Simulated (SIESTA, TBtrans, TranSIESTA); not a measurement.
# Transport through 11 atomic layers of GaP(001), P-terminated, between Al(100) leads (relaxed at zero bias, lead layers held), part 2 of 4

Which level of theory is enough for the transmission of 11 atomic layers of GaP(001), P-terminated, between Al(100) leads (relaxed at zero bias, lead layers held)? The current runs along the third cell vector; the first and last atoms are layers of the leads.

SIESTA 5.4.2, TranSIESTA 5.4.2 and TBtrans 5.4.2; PBE, numerical atomic orbitals (DZP), PseudoDojo norm-conserving files converted to PSML; other levels are named step by step (the session's first sound run).

So far. Step 2 (Relaxation with the leads held): The path lists 8 of the run's 9 geometries; the energy of the last one is missing from the table. From the first geometry to the last the energy changes by -1.65 eV. Step 3 (Bulk run of the lead): SIESTA lists orbital radii in bohr. The longest on the lead's atoms, 7.97 bohr, is 4.22 Å, so two such orbitals overlap up to 8.43 Å; the nearest atoms of layers two apart are 10.30 Å apart.

## 4. The junction at zero bias

This step: PBE, numerical atomic orbitals (DZP), PseudoDojo norm-conserving files converted to PSML; open system by non-equilibrium Green functions (TranSIESTA 5.4.2).

System of this step: 11 atomic layers of GaP(001), P-terminated, between Al(100) leads as built, then relaxed. The cell holds 37 atoms: 26 Al, 6 P and 5 Ga. Cell: a = 4.040 Å, b = 4.040 Å, c = 39.998 Å, α = 90.0°, β = 90.0°, γ = 90.0°. Regions: left electrode layer, 8 atoms (8 Al); scattering region, 21 atoms (10 Al, 6 P and 5 Ga); right electrode layer, 8 atoms (8 Al). The structure's axis is c.

Now the junction itself. A periodic cycle gives a start, then the density is found from Green functions with open boundaries, summed on a complex contour that starts below the deepest valence shell.

DEV.fdf

```
SystemLabel DEV
NumberOfAtoms 37
NumberOfSpecies 3
%block ChemicalSpeciesLabel
  1 13 Al
  2 15 P
  3 31 Ga
%endblock ChemicalSpeciesLabel
LatticeConstant 1.0 Ang
%block LatticeVectors
  4.040000 0.000000 0.000000
  0.000000 4.040000 0.000000
  0.000000 0.000000 39.997954
%endblock LatticeVectors
AtomicCoordinatesFormat Ang
%block AtomicCoordinatesAndAtomicSpecies
  0.000000 0.000000 1.010000 1
  2.020000 2.020000 1.010000 1
  2.020000 0.000000 3.030000 1
  0.000000 2.020000 3.030000 1
  0.000000 0.000000 5.050000 1
  2.020000 2.020000 5.050000 1
  2.020000 0.000000 7.070000 1
  0.000000 2.020000 7.070000 1
  -0.000000 0.000000 8.914261 1
  2.020000 2.020000 9.038643 1
  2.020000 0.000000 10.812005 1
  -0.000000 2.020000 10.978195 1
  -0.000000 0.000000 12.475696 2
  2.020000 -0.000000 13.856612 3
  2.020002 2.020000 15.128993 2
  0.000009 2.020000 16.420241 3
  0.000000 0.000000 17.705553 2
  2.020000 0.000000 18.988736 3
  2.020000 2.020000 20.272406 2
  -0.000000 2.020000 21.557609 3
  -0.000000 0.000000 22.849570 2
  2.020000 -0.000000 24.122881 3
  2.020000 2.020000 25.506970 2
  2.020000 -0.000000 27.171450 1
  0.000000 2.020000 27.004243 1
  0.000000 0.000000 28.951788 1
  2.020000 2.020000 29.082556 1
  2.020000 0.000000 30.956140 1
  0.000000 2.020000 30.972472 1
  0.000000 0.000000 32.927954 1
  2.020000 2.020000 32.927954 1
  2.020000 0.000000 34.947954 1
  0.000000 2.020000 34.947954 1
  0.000000 0.000000 36.967954 1
  2.020000 2.020000 36.967954 1
  2.020000 0.000000 38.987954 1
  0.000000 2.020000 38.987954 1
%endblock AtomicCoordinatesAndAtomicSpecies
XC.Functional GGA
XC.Authors PBE
PAO.BasisSize DZP
PAO.EnergyShift 0.01 Ry
PAO.SplitNorm 0.15
Mesh.Cutoff 250 Ry
ElectronicTemperature 300 K
Spin non-polarized
MaxSCFIterations 200
SCF.MustConverge true
SCF.DM.Tolerance 0.002
SCF.H.Tolerance 0.03 eV
TS.SCF.DM.Tolerance 0.0001
TS.SCF.H.Tolerance 2.205e-04 Ry
SCF.Mixer.Method Pulay
SCF.Mixer.Weight 0.05
SCF.Mixer.History 10
WriteMullikenPop 1
%block kgrid.MonkhorstPack
  6 0 0 0.0
  0 6 0 0.0
  0 0 2 0.0
%endblock kgrid.MonkhorstPack
%block TS.Elecs
  Left
  Right
%endblock TS.Elecs
%block TS.Elec.Left
  HS ELEC.TSHS
  DM-init bulk
  chemical-potential Left
  semi-inf-direction -A3
  electrode-position 1
  bulk true
  Eta 0.0001 eV
  Out-of-core true
  tbt.Out-of-core false
%endblock TS.Elec.Left
%block TS.Elec.Right
  HS ELEC.TSHS
  DM-init bulk
  chemical-potential Right
  semi-inf-direction +A3
  electrode-position end -1
  bulk true
  Eta 0.0001 eV
  Out-of-core true
  tbt.Out-of-core false
%endblock TS.Elec.Right
%block TS.ChemPots
  Left
  Right
%endblock TS.ChemPots
%block TS.ChemPot.Left
  mu V/2
  contour.eq
    begin
      C-Left
      T-Left
    end
%endblock TS.ChemPot.Left
%block TS.Contour.C-Left
  part circle
  from -40.0 eV + V/2 to -10 kT + V/2
  points 25
  method g-legendre
%endblock TS.Contour.C-Left
%block TS.Contour.T-Left
  part tail
  from prev to inf
  points 10
  method g-fermi
%endblock TS.Contour.T-Left
%block TS.ChemPot.Right
  mu -V/2
  contour.eq
    begin
      C-Right
      T-Right
    end
%endblock TS.ChemPot.Right
%block TS.Contour.C-Right
  part circle
  from -40.0 eV - V/2 to -10 kT - V/2
  points 25
  method g-legendre
%endblock TS.Contour.C-Right
%block TS.Contour.T-Right
  part tail
  from prev to inf
  points 10
  method g-fermi
%endblock TS.Contour.T-Right
TS.Elecs.Neglect.Principal true
TS.Contours.Eq.Pole 2.5 eV
%block TS.Contours.nEq
  neq
%endblock TS.Contours.nEq
%block TS.Contour.nEq.neq
  part line
  from -|V|/2 - 5 kT to |V|/2 + 5 kT
  delta 0.02 eV
  method mid-rule
%endblock TS.Contour.nEq.neq
Diag.ParallelOverK true
SaveElectrostaticPotential true
DM.UseSaveDM true
SolutionMethod transiesta
TS.Voltage 0 eV
TS.SCF.dQ.Converge false
TS.Contours.nEq.Eta 0.005 eV
```

Run with:

```bash
$ OMP_NUM_THREADS=1 mpirun -n 4 siesta DEV.fdf > dzp.scf0.out
```

Log:

```text
[set-up: chosen lines alone; mixer, timer, moment and ruler lines and repeats of a warning are left out throughout]
                           *  WELCOME TO SIESTA  *
reinit: Reading from file DEV.fdf
reinit: System Label: DEV
Semicore shell(s) with 10 electrons included in the valence for Ga
# WARNING: This information might be incomplete!
siesta: System type = bulk
initatomlists: Number of atoms, orbitals, and projectors:     37   506   666
redata: Spin configuration                          = none
redata: Mesh Cutoff                                 =   250.0000 Ry
redata: Max. number of SCF Iter                     =      200
Total number of electrons:   173.000000
siesta: k-grid: Number of k-points = 46
Electrode: Left has very few k-points in the semi-infinite direction, at least 20 is recommended.
ts: Voltage                                         =    0.0000 Volts
ts: Electronic temperature                          =  300.000000 K
ts: Solution method                                 =    BTD
ts:           >> Electrodes <<
ts: >> Left
ts:   Semi-infinite direction for electrode         = negative wrt. E3
ts:   Chemical shift                                =    0.000000 eV
ts:   Electronic temperature                        =  300.000000 K
ts:   Bulk H, S in electrode region                 =    T
ts: >> Right
ts:   Semi-infinite direction for electrode         = positive wrt. E3
ts:   Chemical shift                                =    0.000000 eV
ts:   Electronic temperature                        =  300.000000 K
ts:   Bulk H, S in electrode region                 =    T
ts:            >> Residual contour <<
ts:    Number of poles                              =   16
ts:          >> Equilibrium contour <<
 Left principal cell is perfect!
 Right principal cell is perfect!
Attempting to read DM, EDM from TSDE file... Failed...
Attempting to read DM from file... Failed...
transiesta: Initialization run using siesta
InitMesh: MESH = 40 x 40 x 384 = 614400
InitMesh: Mesh cutoff (required, used) =   250.000   254.735 Ry
[...]
iscf     Eharris(eV)        E_KS(eV)     FreeEng(eV)     dDmax    Ef(eV) dHmax(eV)
   scf:    1   -12972.906187   -13130.662069   -13130.687779  1.749597 -4.462249 77.929968
   scf:    2   -10928.973866   -12516.130914   -12516.170147  0.328541 -5.899913324.674751
   scf:    3   -13120.830404   -13166.999497   -13167.021128  0.282442 -4.568266 18.497787
   scf:    4   -13166.478273   -13167.499044   -13167.519843  0.018131 -4.604162 16.985512
   scf:    5   -13168.254267   -13168.391953   -13168.412868  0.004502 -4.615795 12.192859
   scf:    6   -13169.615588   -13169.094249   -13169.115088  0.013263 -4.675955  6.897156
   scf:    7   -13169.558715   -13169.493996   -13169.515469  0.018576 -4.722296  3.483429
   scf:    8   -13170.048047   -13169.807689   -13169.829443  0.024668 -4.750504  2.282756
   scf:    9   -13169.869594   -13169.884462   -13169.906108  0.010345 -4.756797  2.511183
   scf:   10   -13169.802995   -13169.864829   -13169.886733  0.017661 -4.802613  3.391846
   scf:   11   -13169.827717   -13169.914572   -13169.936599  0.002879 -4.830100  1.494186
   scf:   12   -13169.729689   -13169.884172   -13169.906174  0.007193 -4.831364  2.786422
   scf:   13   -13169.925014   -13169.936949   -13169.959023  0.003893 -4.856806  0.538376
   scf:   14   -13169.940701   -13169.940069   -13169.962029  0.002468 -4.865277  0.085346
   scf:   15   -13169.940310   -13169.940198   -13169.962159  0.000815 -4.868490  0.046645
   scf:   16   -13169.940430   -13169.940343   -13169.962302  0.001665 -4.875794  0.037710
   scf:   17   -13169.940354   -13169.940355   -13169.962312  0.000542 -4.878581  0.025270
SCF Convergence by DM+H criterion
max |DM_out - DM_in|         :     0.0005422621
max |H_out - H_in|      (eV) :     0.0252695779
SCF cycle converged after 17 iterations
[...]
*  WELCOME TO TRANSIESTA  *
[...]
transiesta: Initializing bulk DM in electrodes.
[...]
transiesta: Charge distribution, target =    173.00000
Total charge                  [Q]  :    173.16946
Device                        [D]  :    122.50477
Left                          [E1] :    21.60762
Left                 / device [C1] :     2.54357
Right                         [E2] :    21.60762
Right                / device [C2] :     2.51350
Other                         [O]  :      2.39238
Excess charge                [dQ]  :  1.69461E-01
ts-q:         D        E1        C1        E2        C2         dQ
ts-q:   125.845    21.608     2.267    21.608     2.529  0.325E+01
[...]
iscf     Eharris(eV)        E_KS(eV)     FreeEng(eV)     dDmax    Ef(eV) dHmax(eV)
ts-scf:    1   -13654.568365   -13673.455353   -13673.455353  0.749251 -4.878581 45.056876
ts-q:   682.068    21.608  -454.245    21.608  -659.095 -0.559E+03
ts-scf:    2  3555044.785010  1456400.002626  1456400.002626662.352839 -4.878581**********
ts-q:   325.066    21.608  -396.896    21.608     2.853 -0.196E+03
ts-scf:    3  1727568.421548   651129.463359   651129.463359521.626566 -4.878581**********
[... further lines left out ...]
ts-q:   123.148    21.608     1.947    21.608     2.278 -0.193E-01
ts-scf:   22   -13685.563076   -13686.937046   -13686.937046  0.024084 -4.878581  0.413243
ts-q:   123.140    21.608     1.927    21.608     2.278 -0.474E-01
ts-scf:   23   -13686.250364   -13686.605017   -13686.605017  0.005101 -4.878581  1.025974
ts-q:   123.151    21.608     1.949    21.608     2.277 -0.160E-01
ts-scf:   24   -13687.347045   -13686.974664   -13686.974664  0.007641 -4.878581  0.089308
ts-q:   123.152    21.608     1.953    21.608     2.277 -0.109E-01
ts-scf:   25   -13687.103416   -13687.037738   -13687.037738  0.001523 -4.878581  0.081601
ts-q:   123.152    21.608     1.955    21.608     2.276 -0.847E-02
ts-scf:   26   -13687.091619   -13687.063998   -13687.063998  0.000545 -4.878581  0.187768
ts-q:   123.146    21.608     1.948    21.608     2.277 -0.211E-01
ts-scf:   27   -13686.785873   -13686.929971   -13686.929971  0.002885 -4.878581  0.177847
ts-q:   123.150    21.608     1.954    21.608     2.277 -0.109E-01
ts-scf:   28   -13687.159609   -13687.042290   -13687.042290  0.002073 -4.878581  0.089648
ts-q:   123.147    21.608     1.952    21.608     2.278 -0.156E-01
ts-scf:   29   -13686.941911   -13686.993699   -13686.993699  0.001131 -4.878581  0.040169
ts-q:   123.149    21.608     1.954    21.608     2.278 -0.119E-01
ts-scf:   30   -13687.079542   -13687.035562   -13687.035562  0.000743 -4.878581  0.066727
ts-q:   123.147    21.608     1.953    21.608     2.278 -0.150E-01
ts-scf:   31   -13686.969313   -13687.003471   -13687.003471  0.000765 -4.878581  0.018580
ts-q:   123.147    21.608     1.953    21.608     2.278 -0.144E-01
ts-scf:   32   -13687.018294   -13687.010687   -13687.010687  0.000155 -4.878581  0.003984
ts-q:   123.147    21.608     1.953    21.608     2.278 -0.144E-01
ts-scf:   33   -13687.009878   -13687.010291   -13687.010291  0.000067 -4.878581  0.002502
SCF Convergence by DM+H criterion
max |DM_out - DM_in|         :     0.0000670975
max |H_out - H_in|      (eV) :     0.0025020863
     Q(TS) - Q(dev)          :    -0.0143851786
SCF cycle converged after 33 iterations
[...]
siesta: E_KS(eV) =           -13171.7263
[...]
Max    0.750789    constrained
[...]
Max    0.750789    constrained
[...]
transiesta: Charge distribution, target =    173.00000
Total charge                  [Q]  :    172.98561
Device                        [D]  :    123.14705
Left                          [E1] :    21.60762
Left                 / device [C1] :     1.95341
Right                         [E2] :    21.60762
Right                / device [C2] :     2.27753
Other                         [O]  :      2.39238
Excess charge                [dQ]  : -1.43852E-02
[...]
siesta: Final energy (eV):
siesta:  Band Struct. =   -2248.090008
siesta:       Kinetic =    9551.770790
siesta:       Hartree =   26719.056042
siesta:         Edftu =       0.000000
siesta:       Eso     =       0.000000
siesta:    Ext. field =       0.000000
siesta:         Exch. =   -3655.219846
siesta:         Corr. =    -298.403480
siesta:     Bulk bias =       0.000000
siesta:   Exch.-corr. =   -3953.623326
siesta:  Ion-electron =  -62266.822081
siesta:       Ion-ion =   16777.892230
siesta:       Ekinion =       0.000000
siesta: D3 dispersion =       0.000000
siesta:         Total =  -13171.726345
ts:         E-dN  =       0.000000
ts:     Band Stru =   -1824.785424
ts:       Kinetic =    9196.789745
ts:      Ion-elec =  -62427.124982
ts:         Total =  -13687.010291
siesta:         Fermi =      -4.878581
[...]
WARNING: BASIS_ENTHALPY and BASIS_HARRIS_ENTHALPY files are deprecated. They will be removed in future releases.
[...]
Job completed
Job completed
```

It took 8.2 min on 4 MPI ranks of Arm Neoverse V2, shared host; peak memory 1.8 GiB.

This step gave:

```yaml
orbitals: 506
excess_charge_of_the_open_region: -0.0144 e
```

The open region is not held to a fixed charge; it ends 0.014 electron under neutrality, which is small.

(Continued in part 3 of 4.)

[Logs are printed without paths, hosts, clocks, repeated set-up lines and the standing remarks that a program may print on its own settings, such as how far it seeks lower states.]

[Hosts, paths, dates, database ids (printed as entryN), source tags and the programs' standing remarks are cut or masked in the printed files.]

[The hand estimate by Mott's formula is printed only where it lies within 25 % of the full integral.]
